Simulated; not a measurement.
# Levels of theory for the phonons of LiHgBr3 (built on the sites of a database entry of CsHgF3), part 2 of 2

Aim: how much do the phonons of LiHgBr3 (built on the sites of a database entry of CsHgF3) hang on the functional and the potentials, and what does each cost?

DFT PBEsol, scalar-relativistic, plane waves, PAW (the session's first sound run).

So far, final volume (Å³): step 2 (coarse relaxation, PBEsol, PAW) 162; step 6 (relaxation at the next level, cutoff 420 eV, level LDA, PAW) 156; step 8 (relaxation at the next level, cutoff 420 eV, level PBE, PAW) 173; step 10 (relaxation at the next level, cutoff 500 eV, level r2SCAN, PAW) 169.

The structure was built from a prototype and need not be the compound's stable phase.

## 11. Phonons at this level, cutoff 500 eV, level r2SCAN, PAW

input.yaml

```yaml
crystal:
  lattice:
    - [5.525403318, 0.0, 0.0]
    - [0.0, 5.525403318, 0.0]
    - [0.0, 0.0, 5.525403318]
  atoms:
    - { symbol: Li, position: [0.0, 0.0, 0.0] }
    - { symbol: Hg, position: [0.5, 0.5, 0.5] }
    - { symbol: Br, position: [0.0, 0.5, 0.5] }
    - { symbol: Br, position: [0.5, 0.0, 0.5] }
    - { symbol: Br, position: [0.5, 0.5, 0.0] }
kpoints:
  mp_grid: { grid: [8, 8, 8] }
hamiltonian:
  xc: r2scan
scf:
  occupations: { method: methfessel_paxton, width: 0.2 }
output:
  eigenvalues: true
phonons:
  method: dfpt
```

Started as:

```bash
$ dft run input.yaml --threads 8 --pin off --max-ram 14336MiB --backend cpu --events-out ev --progress --plain --runs-dir out
```

Run time: 11 min. Hardware: 8 threads of Arm Neoverse N1, shared host; peak memory 11 GiB.

The highest optical mode at the zone centre (no LO-TO term) is 158.4 cm⁻¹, -10.5 cm⁻¹ against the base run, at a volume +3.7 % from the base. Acoustic zeros apart, the lowest mode solved is imaginary, 161.5i cm⁻¹, so the energy falls along it.

## 12. Relaxation at the next level, cutoff 1170 eV, level PBE, JTH PAW

PBE is the common GGA; it tends to give cells a little large. PAW datasets of another library (JTH) are used. The cell is relaxed at this level first, starting from the base cell; the level goes from PBEsol, PAW to PBE, JTH PAW, with a cutoff of 1170 eV. More than one thing changes, so a shift can't be laid on one alone.

This step: DFT PBE, scalar-relativistic, plane waves, JTH PAW.

Changes to input.yaml since step 11:

```diff
@@ -2,5 +2,5 @@
   lattice:
-    - [5.525403318, 0.0, 0.0]
-    - [0.0, 5.525403318, 0.0]
-    - [0.0, 0.0, 5.525403318]
+    - [5.4589240299, 0.0, 0.0]
+    - [0.0, 5.4589240299, 0.0]
+    - [0.0, 0.0, 5.4589240299]
   atoms:
@@ -14,3 +14,4 @@
 hamiltonian:
-  xc: r2scan
+  xc: pbe
+  pseudopotentials: { kind: paw, source: jth }
 scf:
@@ -18,4 +19,9 @@
 output:
+  forces: true
+  stress: true
   eigenvalues: true
-phonons:
-  method: dfpt
+relax:
+  adjacent_minimum: "off"
+  f_tol: 0.001
+  max_steps: 60
+  cell: { stress_tol: 0.01 }
```

Wall time 37 s (8 threads); peak memory 1.7 GiB.

Relaxation path:

```
step  energy less that of the first step (eV)  largest force component (eV/Å)  pressure (GPa)  volume (Å³)
   1                                   0.0000                          0.0000            1.83       162.68
   2                                  -0.0565                          0.0000            0.16       172.27
   3                                  -0.0571                          0.0000            0.02       173.26
   4                                  -0.0571                          0.0000            0.00       173.40
  5*                                  -0.0574                          0.0000            0.00       173.40
```

Relaxation steps marked * repeat the geometry before them on a plane-wave basis chosen anew for their cell, so energy and pressure can jump there.

The run keeps the 48 symmetry operations that it works with, so distortions that break them were not tested.

```
conventional cell, symmetrised  before  after  change
                         a (Å)   5.459  5.576  +2.2 %
                         b (Å)   5.459  5.576  +2.2 %
                         c (Å)   5.459  5.576  +2.2 %
              volume (Å³/atom)   32.54  34.68  +6.6 %
```

The volume is 34.68 Å³/atom, +6.6 % against the base level.

The cell grew by 6.6 % in volume.

## 13. Phonons at this level, cutoff 1170 eV, level PBE, JTH PAW

input.yaml, the sections that differ from step 12:

```yaml
crystal:
  lattice:
    - [5.5763922211, 0.0, 0.0]
    - [0.0, 5.5763922211, 0.0]
    - [0.0, 0.0, 5.5763922211]
  atoms:
    - { symbol: Li, position: [0.0, 0.0, 0.0] }
    - { symbol: Hg, position: [0.5, 0.5, 0.5] }
    - { symbol: Br, position: [0.0, 0.5, 0.5] }
    - { symbol: Br, position: [0.5, 0.0, 0.5] }
    - { symbol: Br, position: [0.5, 0.5, 0.0] }
output:
  eigenvalues: true
phonons:
  method: dfpt
# kpoints, hamiltonian, scf: as in step 12
# relax: removed
```

The job ended after 4.1 min (8 threads; peak memory 6.1 GiB; 31 min of CPU time).

The highest optical mode at the zone centre (no LO-TO term) is 150.6 cm⁻¹, -18.3 cm⁻¹ against the base run, at a volume +6.6 % from the base. Acoustic zeros apart, the lowest mode solved is imaginary, 168.1i cm⁻¹, so the energy falls along it.

## 14. Comparing the runs

Times are for 8 threads of Arm Neoverse N1, shared host. Results by setting:

```
no.         level  highest optical mode at the zone centre (no LO-TO term) (cm⁻¹)  volume per atom (Å³)  lowest optical zone-centre mode (cm⁻¹)     time  memory (GiB)
  1   PBEsol, PAW                                                           168.9                 32.54                                  -170.3     60 s           1.9
  2      LDA, PAW                                                           182.2                 31.28                                  -173.2     57 s           1.8
  3      PBE, PAW                                                           150.0                 34.64                                  -168.1     61 s           2.0
  4   r2SCAN, PAW                                                           158.4                 33.74                                  -161.5   11 min            11
  5  PBE, JTH PAW                                                           150.6                 34.68                                  -168.1  4.1 min           6.1
```

## 15. Summary of results

| Item | Value |
| --- | --- |
| highest optical mode at the zone centre (no LO-TO term), PBEsol, PAW | 169 cm⁻¹ |
| highest optical mode at the zone centre (no LO-TO term), LDA, PAW | 182 cm⁻¹ |
| highest optical mode at the zone centre (no LO-TO term), PBE, PAW | 150 cm⁻¹ |
| highest optical mode at the zone centre (no LO-TO term), r2SCAN, PAW | 158 cm⁻¹ |
| highest optical mode at the zone centre (no LO-TO term), PBE, JTH PAW | 151 cm⁻¹ |

No cheaper rung comes within 2 % of the dearest one (r2SCAN, PAW, 158 cm⁻¹) in this frequency. Cost alone does not say which rung is right; that takes a measurement or a higher method. Across the rungs the highest optical mode at the zone centre (no LO-TO term) spans 150 cm⁻¹ (PBE, PAW) to 182 cm⁻¹ (LDA, PAW), a spread of 19.0 % of the base value, while the cell spans 31.28 (LDA, PAW) to 34.68 Å³/atom (PBE, JTH PAW). The structure has imaginary modes at every level. The phonon runs cost from 7 min (LDA, PAW) to 86 min (r2SCAN, PAW) of CPU time. The lowest optical mode at Γ spans -173 cm⁻¹ (LDA, PAW) to -161 cm⁻¹ (r2SCAN, PAW) (negative means imaginary). With no gap, or one that is small against the smearing, the frequencies hang on the k mesh and the smearing, most of all near Kohn anomalies. Spin-orbit coupling is left out, which can matter for the heavy elements here. The starting cell was built on a prototype and not taken from a measurement, so the phase need not exist. These are harmonic frequencies at zero temperature: anharmonic shifts, linewidths and thermal expansion are left out.

[Logs are printed without paths, hosts, clocks, repeated set-up lines and the standing remarks that a program may print on its own settings, such as how far it seeks lower states.]

[Hosts, paths, dates, database ids (printed as entryN), source tags and the programs' standing remarks are cut or masked in the printed files.]
